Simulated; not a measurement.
Computed results, one entry a study.

```
! title: H-SiSi-Cl chair bilayer (AA) in a perpendicular field
! method: plane-wave DFT, r2SCAN-D4, built-in PAW (and 2 further levels or steps)
! program: unnamed code
! settings of one run: cutoff 500 eV, 18×18×1 k-mesh, smearing width 0.05 eV, 2 layers, stack H-SiSi-Cl chair bilayer (AA), PAW set soft 2
! cost: 10 runs, 12 min in all on 4 threads of Arm Neoverse V1, shared host (the runs of this entry)
! notes: The program’s warnings: xc potential rough in thin density. Semilocal functionals give gaps that are too small, and excitons are not included.
! gap without field: 0.903 eV
! ionisation energy, upper face: 3.80 eV
! electron affinity, upper face: 2.90 eV
! step between the vacuum levels: -2.38 eV
! equivalent conductor thickness, atoms held: 9.11 Å
! equivalent conductor thickness, atoms relaxed: 9.35 Å
CELL_PARAMETERS angstrom
3.87104 0.00000 0.00000
-1.93552 3.35242 0.00000
0.00000 0.00000 28.79463
ATOMIC_POSITIONS crystal
Cl 0.66667 0.33333 0.31256
Si 0.66667 0.33333 0.38413
Si 0.33333 0.66667 0.40947
H 0.33333 0.66667 0.46132
Cl 0.66667 0.33333 0.53859
Si 0.66667 0.33333 0.61017
Si 0.33333 0.66667 0.63552
H 0.33333 0.66667 0.68744
```

[Logs are printed without paths, hosts, clocks, repeated set-up lines and the standing remarks that a program may print on its own settings, such as how far it seeks lower states.]

[Hosts, paths, dates, database ids (printed as entryN), source tags and the programs' standing remarks are cut or masked in the printed files.]

[Maps of the electrostatic potential energy from the program leave out the sawtooth potential of an applied field or a dipole correction, so their vacuum need not be flat; planar profiles and work functions include it.]
